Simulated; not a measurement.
# 1T-CaBr2 monolayer in a perpendicular field, part 4 of 4

Aim: how the 1T-CaBr2 monolayer screens a field along its normal, and what the field does to its bands. A positive field points along +c.

Plane-wave DFT, PBEsol-D3(BJ), built-in PAW (the session's first sound run).

So far. Step 18 (Response at this level): The induced dipole is that of a conductor 4.32 Å thick. Step 19 (Same geometry, cutoff 500 eV, functional r2SCAN): The dipole is 0.0345 e·Å.

## 20. Same geometry, cutoff 500 eV, functional r2SCAN (run 2)

Level of this step: plane-wave DFT, r2SCAN, built-in PAW.

The same run in the opposite field.

The input, input.yaml:

```yaml
crystal:
  lattice:
    - [4.1359349357, 0.0, 0.0]
    - [-2.0679674679, 3.5818247227, 0.0]
    - [0.0, 0.0, 21.154671436]
  atoms:
    - { symbol: Br, position: [0.6666666667, 0.3333333333, 0.4254379477] }
    - { symbol: Ca, position: [0.0, 0.0, 0.5] }
    - { symbol: Br, position: [0.3333333333, 0.6666666667, 0.5745620523] }
kpoints:
  mp_grid: { grid: [6, 6, 1] }
hamiltonian:
  xc: r2scan
scf:
  occupations: { method: fermi_dirac, width: 0.02585 }
  convergence: { dr2_threshold: 1.0e-09 }
efield:
  axis: 3
  dipole_correction: true
  ramp_position: 0.948
  ramp_width: 0.104
  amplitude: -0.1
output:
  write_potential: true
  write_density: true
  volumetric_format: npy
```

The run is started by

```sh
dft run input.yaml --threads 4 --pin off --max-ram 6144MiB --backend cpu --events-out ev --progress --plain --runs-dir out
```

Numbers of over 12 decimals in the logs are rounded to 6 here.

Log:

```text
[...]
Crystal: 3 atoms, lattice volume = 313.389 Å³
Basis set: ecut = 500 eV, 7991 PW (Γ), exchange–correlation on 128×128×640 points (64 copies of the dense FFT grid, shifted against one another)
Bands: 16, of which v1, the nominal top of the filled ones, is band 12 counted from 1 (11 counted from 0)
Symmetry: 6 space group operations
k-points: 7 of 36 (time reversal used)
[...]
--- Band table (eV; the first three rows and the last of 7) ---
  k-point 0: bands = [... 8 lower, -5.7483, -5.2740, -5.0047, -5.0047, 1.2493, 1.3783, 1.3783, 1.7701]
  k-point 1: bands = [... 8 lower, -5.7504, -5.5337, -5.1560, -5.1255, 1.0711, 1.6846, 1.8027, 2.0206]
  k-point 2: bands = [... 8 lower, -5.9548, -5.7453, -5.4407, -5.2896, 0.6464, 2.1566, 2.2871, 2.6433]
  k-point 6: bands = [... 8 lower, -6.5167, -5.8803, -5.6765, -5.6170, 1.7463, 1.8570, 1.8592, 3.1170]
[key lines of the parts left out:]
SCF converged after 9 iterations
Free energy (F): -7414.263973 eV
Fermi energy:    -2.275146 eV
Dipole field:    D = -0.019929 V/Å  (p = -0.034515 e·Å, saw-weighted, corrected)
```

The job ended after 4.6 s (4 threads of Intel Xeon Platinum 8259CL at 2.50GHz (Skylake/Cascade Lake), shared host; peak memory 1 GiB; 17 s of CPU time).

The dipole is -0.0345 e·Å.

## 21. Response at this level

This step: plane-wave DFT, r2SCAN, built-in PAW; response to a field along the normal, atoms held.

The induced dipole is that of a conductor 4.22 Å thick.

## 22. Same geometry, cutoff 420 eV, functional HSE06

This step: plane-wave DFT, HSE06, built-in PAW.

The geometry is kept and the functional is HSE06; other changes against the main runs: SCF threshold 1.0e-10 → 1.0e-09 eV, k-mesh 12×12×1 → 6×6×1 and no dispersion term, which doesn't act on the electrons.

Changes to input.yaml since step 20:

```diff
@@ -12,3 +12,3 @@
 hamiltonian:
-  xc: r2scan
+  xc: hse06
 scf:
@@ -21,3 +21,3 @@
   ramp_width: 0.104
-  amplitude: -0.1
+  amplitude: 0.1
 output:
```

Log:

```text
[...]
Crystal: 3 atoms, lattice volume = 313.389 Å³
Basis set: ecut = 420 eV, 6023 PW (Γ)
Bands: 16, of which v1, the nominal top of the filled ones, is band 12 counted from 1 (11 counted from 0)
Symmetry: 6 space group operations
k-points: 7 of 36 (time reversal used)
[...]
k-point 0: bands = [... 8 lower, -6.2439, -5.7437, -5.4649, -5.4649, 1.1885, 1.9032]
  k-point 1: bands = [... 8 lower, -6.2494, -6.0222, -5.6242, -5.5933, 1.4688, 1.9552]
  k-point 2: bands = [... 8 lower, -6.4710, -6.2479, -5.9286, -5.7688, 1.0125, 2.5943]
  k-point 6: bands = [... 8 lower, -7.0813, -6.4081, -6.1744, -6.1148, 2.2480, 2.3547]
  guard bands above this table: 2 of the run's 16 bands. The solve was not asked for them (output.publish_guard_bands: true or output.eigenvalues: true publishes all)
[key lines of the parts left out:]
Free energy (F): -7394.216169 eV
Fermi energy:    -2.330267 eV
Dipole field:    D = 0.019841 V/Å  (p = 0.034363 e·Å, saw-weighted, corrected)
```

Elapsed: 34 s, on 4 threads; peak memory 3.4 GiB; 2.1 min of CPU time.

The dipole is 0.0344 e·Å.

## 23. Same geometry, cutoff 420 eV, functional HSE06 (run 2)

The same run in the opposite field.

Changes to input.yaml since step 22:

```diff
@@ -21,3 +21,3 @@
   ramp_width: 0.104
-  amplitude: 0.1
+  amplitude: -0.1
 output:
```

Log:

```text
[...]
Crystal: 3 atoms, lattice volume = 313.389 Å³
Basis set: ecut = 420 eV, 6023 PW (Γ)
Bands: 16, of which v1, the nominal top of the filled ones, is band 12 counted from 1 (11 counted from 0)
Symmetry: 6 space group operations
k-points: 7 of 36 (time reversal used)
[...]
--- Band table (eV; the first three rows and the last of 7) ---
  k-point 0: bands = [... 8 lower, -6.2439, -5.7437, -5.4649, -5.4649, 1.1885, 1.9032]
  k-point 1: bands = [... 8 lower, -6.2494, -6.0222, -5.6242, -5.5933, 1.4688, 1.9552]
  k-point 2: bands = [... 8 lower, -6.4710, -6.2479, -5.9286, -5.7688, 1.0125, 2.5943]
  k-point 6: bands = [... 8 lower, -7.0813, -6.4081, -6.1744, -6.1148, 2.2480, 2.3547]
[...]
[key lines of the parts left out:]
Free energy (F): -7394.216169 eV
Fermi energy:    -2.330267 eV
Dipole field:    D = -0.019841 V/Å  (p = -0.034363 e·Å, saw-weighted, corrected)
```

Wall time 35 s (4 threads); peak memory 3.4 GiB.

The dipole is -0.0344 e·Å.

## 24. The series together

Times are for 4 threads of Intel Xeon Platinum 8259CL at 2.50GHz (Skylake/Cascade Lake), shared host. Results by setting:

```tsv
no.	functional	field	dipole along the normal (e·Å)	time	memory (GiB)
1	lda	0.1 V/Å	0.03550	1.6 s	0.48
2	lda	-0.1 V/Å	-0.03550	1.6 s	0.48
3	pbe	0.1 V/Å	0.03534	1.7 s	0.49
4	pbe	-0.1 V/Å	-0.03534	1.6 s	0.49
5	r2scan	0.1 V/Å	0.03452	4.6 s	1.0
6	r2scan	-0.1 V/Å	-0.03452	4.6 s	1.0
7	hse06	0.1 V/Å	0.03436	34 s	3.4
8	hse06	-0.1 V/Å	-0.03436	35 s	3.4
```

## 25. Response at this level

This step: plane-wave DFT, HSE06, built-in PAW; response to a field along the normal, atoms held.

The induced dipole is that of a conductor 4.20 Å thick.

## 26. Varying the input: scf.convergence.dr2_threshold = 1e-08 and basis.xc_grid = 4

This step: plane-wave DFT, PBEsol-D3(BJ), built-in PAW.

A run with a changed input: it repeats the earlier run at 0.05 V/Å with scf.convergence.dr2_threshold from 1e-10 to 1e-08 and basis.xc_grid to 4.

input.yaml, the sections that differ from step 23:

```yaml
kpoints:
  mp_grid: { grid: [12, 12, 1] }
  band_path:
    path: [[0, 0, 0], [0.5, 0, 0], [0.33333333, 0.33333333, 0], [0, 0, 0]]
    npoints: 16
hamiltonian:
  xc: pbesol
  dispersion: d3bj
scf:
  occupations: { method: fermi_dirac, width: 0.02585 }
  convergence: { dr2_threshold: 1.0e-08 }
efield:
  axis: 3
  dipole_correction: true
  ramp_position: 0.97
  ramp_width: 0.06
  amplitude: 0.05
basis:
  xc_grid: 4
# crystal, output: as in step 23
```

Log:

```text
[...]
Crystal: 3 atoms, lattice volume = 313.389 Å³
Basis set: ecut = 420 eV, 6023 PW (Γ), exchange–correlation on 120×120×576 points (64 copies of the dense FFT grid, shifted against one another)
Bands: 16, of which v1, the nominal top of the filled ones, is band 12 counted from 1 (11 counted from 0)
Symmetry: 6 space group operations
k-points: 19 of 144 (time reversal used)
[...]
SCF iter   9: F=-7273.257740 eV  HF=-7273.257740 eV  |F-HF|=1.79e-9  |Δ(HF+E_count)|=   1.11e-7  Δρ=9.98e-7  dr2=5.12e-9  ethr=4.17e-11  p=0.018 e·Å  D=1.02e-2 V/Å  ΔV_dip=-0.22 eV  dr2_dipole=9.96e-10  V_vac-E_F(+/−)=5.50/4.75 eV  ⟨swp⟩=3.3  Hψ=1189  notcnv=0
SCF 1 converged in 9 iterations: F = -7273.257740 eV  dr2 = 5.12e-9
[...]
SCF converged after 9 iterations
Free energy (F): -7273.257740 eV
[...]
Internal energy: -7273.257740 eV  (E = F + TS)
E sigma→0 (E₀):  -7273.257740 eV
Fermi energy:    -2.238988 eV
Dipole field:    D = 0.010242 V/Å  (p = 0.017739 e·Å, saw-weighted, corrected)
Work function:   not extracted (applied field tilts the vacuum); planar V_es + V_field profile in the machine report
[...]
--- Band table (eV; the first three rows and the last of 19) ---
  k-point 0: bands = [... 8 lower, -5.4011, -4.9230, -4.6459, -4.6459, 0.7076, 1.0864, 1.0864, 1.4333]
  k-point 1: bands = [... 8 lower, -5.4008, -4.8449, -4.8109, -4.6886, 0.8800, 1.0490, 1.1688, 1.4489]
  k-point 2: bands = [... 8 lower, -5.3997, -5.1937, -4.8010, -4.7720, 0.7578, 1.3901, 1.4952, 1.5300]
  k-point 18: bands = [... 8 lower, -6.1886, -5.5314, -5.3120, -5.2844, 1.4400, 1.5511, 1.5521, 2.7830]
```

It took 6 s on 4 threads; peak memory 0.79 GiB; 23 s of CPU time.

This step gave:

* gap on the k-mesh: 4.819 eV
* dipole along the normal: 0.01774 e·Å
* gap along the path: 4.819 eV
* smallest direct gap along the path: 5.289 eV
* gap, the smaller of path and mesh: 4.819 eV

Electronic bands along the path, in eV, zero at the Fermi level of the run, which the smearing sets inside the gap:

```tsv
point	band 9	band 10	band 11	band 12	band 13	band 14	band 15	band 16
Γ	-3.16	-2.68	-2.41	-2.41	2.95	3.33	3.33	3.67
halfway	-3.30	-3.16	-2.71	-2.57	2.78	3.88	3.93	4.10
M	-3.12	-3.09	-3.03	-3.01	2.41	4.42	4.54	4.84
halfway	-3.42	-3.21	-3.06	-3.02	2.86	4.17	4.20	4.90
K	-3.95	-3.29	-3.07	-3.05	3.68	3.79	3.79	5.02
halfway	-3.36	-3.25	-2.86	-2.60	3.12	3.36	4.26	4.37
Γ	-3.16	-2.68	-2.41	-2.41	2.95	3.33	3.33	3.67
```

The electronic bands as a text plot (rows in eV, shown from -4.6 to 3.7 only):

```
    3.5 |+++++++                       ++ ++++++++++++++++  +++++
    3.2 |+++++++                     ++         +++++++++++++++++
    2.8 |++     +++++             +++                           +
    2.5 |            +++++++++++++
    2.1 |
    1.8 |
    1.4 |
    1.1 |
    0.8 |
    0.4 |
    0.1 |
   -0.3 |
   -0.6 |
   -1.0 |
   -1.3 |
   -1.7 |
   -2.0 |
   -2.3 |******                                             *****
   -2.7 |*****************                      *****************
   -3.0 |********************************************* **********
   -3.4 |  *****   *******       ************************ *****
   -3.7 |       *****                ***  ******    ******
   -4.1 |      *********************************************
   -4.4 |******       *****************      ****           *****
         Γ                   M           K                      Γ
```

```tsv
quantity	this run	earlier run	difference
dipole along the normal (e·Å)	0.01774	0.01770	4.0e-5
gap along the path (eV)	4.819	4.819	-4.7e-5
smallest direct gap along the path (eV)	5.289	5.289	-3.9e-5
gap on the k-mesh (eV)	4.819	4.819	-4.8e-5
```

Nothing in the table moves by 0.01 in its unit (for the dipole 0.5 % and 5e-5 e·Å). The run took 9 SCF cycles against 10.

The path shows an indirect gap of 4.82 eV (valence top at Γ, conduction bottom at M). The least direct gap is 5.29 eV.

## 27. Varying the input: scf.occupations.width = 0.15

Another changed input: it repeats the earlier run at 0.05 V/Å with scf.occupations.width from 0.02585 to 0.15.

Changes to input.yaml since step 26:

```diff
@@ -18,4 +18,4 @@
 scf:
-  occupations: { method: fermi_dirac, width: 0.02585 }
-  convergence: { dr2_threshold: 1.0e-08 }
+  occupations: { method: fermi_dirac, width: 0.15 }
+  convergence: { dr2_threshold: 1.0e-10 }
 efield:
@@ -30,3 +30 @@
   volumetric_format: npy
-basis:
-  xc_grid: 4
```

Log:

```text
band count auto-derived: 17 (N_el = 24.0; filled up to band 12; 16 by the electrons, moments and atoms)
[...]
Crystal: 3 atoms, lattice volume = 313.389 Å³
Basis set: ecut = 420 eV, 6023 PW (Γ)
Bands: 17, of which v1, the nominal top of the filled ones, is band 12 counted from 1 (11 counted from 0)
Symmetry: 6 space group operations
k-points: 19 of 144 (time reversal used)
[...]
SCF iter  10: F=-7273.257822 eV  HF=-7273.257822 eV  |F-HF|=4.00e-11  |Δ(HF+E_count)|=   1.96e-9  Δρ=1.61e-7  dr2=8.25e-11  ethr=1.00e-12  p=0.018 e·Å  D=1.02e-2 V/Å  ΔV_dip=-0.22 eV  dr2_dipole=7.20e-12  V_vac-E_F(+/−)=5.44/4.69 eV  ⟨swp⟩=3.1  Hψ=1245  notcnv=0
SCF 1 converged in 10 iterations: F = -7273.257822 eV  dr2 = 8.25e-11
[...]
SCF converged after 10 iterations
Free energy (F): -7273.257822 eV
[...]
Internal energy: -7273.257822 eV  (E = F + TS)
E sigma→0 (E₀):  -7273.257822 eV
Entropy (-TS):   -0.000000 eV (-0.000 meV/atom)
Fermi energy:    -2.177802 eV
Dipole field:    D = 0.010219 V/Å  (p = 0.017698 e·Å, saw-weighted, corrected)
Work function:   not extracted (applied field tilts the vacuum); planar V_es + V_field profile in the machine report
[...]
--- Band table (eV; the first three rows and the last of 19) ---
  k-point 0: bands = [... 8 lower, -5.4011, -4.9230, -4.6459, -4.6459, 0.7078, 1.0864, 1.0864, 1.4333, ... 1 higher]
  k-point 1: bands = [... 8 lower, -5.4008, -4.8449, -4.8109, -4.6886, 0.8801, 1.0490, 1.1689, 1.4490, ... 1 higher]
  k-point 2: bands = [... 8 lower, -5.3997, -5.1937, -4.8010, -4.7720, 0.7578, 1.3901, 1.4953, 1.5302, ... 1 higher]
  k-point 18: bands = [... 8 lower, -6.1886, -5.5314, -5.3119, -5.2844, 1.4400, 1.5512, 1.5521, 2.7830, ... 1 higher]
```

Wall time 5.7 s (4 threads); peak memory 0.55 GiB.

This step gave:

```
dipole along the normal : 0.01770 e·Å
```

Electronic bands along the path, in eV, zero at the Fermi level of the run, which the smearing sets inside the gap:

```tsv
point	band 9	band 10	band 11	band 12	band 13	band 14	band 15	band 16
Γ	-3.22	-2.75	-2.47	-2.47	2.89	3.26	3.26	3.61
halfway	-3.36	-3.22	-2.77	-2.63	2.72	3.82	3.86	4.04
M	-3.18	-3.15	-3.09	-3.07	2.35	4.36	4.48	4.78
halfway	-3.49	-3.27	-3.12	-3.08	2.80	4.11	4.14	4.84
K	-4.01	-3.35	-3.13	-3.11	3.62	3.73	3.73	4.96
halfway	-3.42	-3.31	-2.92	-2.66	3.06	3.30	4.20	4.31
Γ	-3.22	-2.75	-2.47	-2.47	2.89	3.26	3.26	3.61
```

```tsv
quantity	this run	earlier run	difference
dipole along the normal (e·Å)	0.01770	0.01770	-7.9e-7
gap along the path (eV)	4.819	4.819	1.0e-6
smallest direct gap along the path (eV)	5.289	5.289	1.0e-6
```

Nothing in the table moves by 0.01 in its unit (for the dipole 0.5 % and 5e-5 e·Å).

## 28. Results

```json
{
 "gap without field": "4.82 eV",
 "ionisation energy, upper face": "7.55 eV",
 "electron affinity, upper face": "2.73 eV",
 "equivalent conductor thickness, atoms held": "4.32 Å",
 "equivalent conductor thickness, atoms relaxed": "4.73 Å",
 "equivalent conductor thickness, LDA": "4.34 Å",
 "equivalent conductor thickness, PBE": "4.32 Å",
 "equivalent conductor thickness, r2SCAN": "4.22 Å",
 "equivalent conductor thickness, HSE06": "4.20 Å"
}
```

In words: The induced dipole equals that of a perfect conductor 4.32 Å thick, while the outer atoms lie 3.15 Å apart; an out-of-plane ε follows only once a thickness t is chosen, by 1 − 1/ε = 4.32 Å / t. The gap goes from 4.82 eV to 4.80 eV at 0.3 V/Å. Letting the atoms follow the field adds 0.41 Å to the equivalent conductor thickness: the ionic part of the response. Across the functionals the thickness runs from 4.20 to 4.34 Å; those runs use a coarser k-mesh, so they are to be compared with each other. Semilocal functionals give gaps that are too small, and excitons are not included. Spin-orbit coupling is left out. With this functional, D3(BJ) tends to leave the relaxed cell short of measured lattice constants, by some per cent.

[Logs are printed without paths, hosts, clocks, repeated set-up lines and the standing remarks that a program may print on its own settings, such as how far it seeks lower states.]

[Hosts, paths, dates, database ids (printed as entryN), source tags and the programs' standing remarks are cut or masked in the printed files.]

[Maps of the electrostatic potential energy from the program leave out the sawtooth potential of an applied field or a dipole correction, so their vacuum need not be flat; planar profiles and work functions include it.]
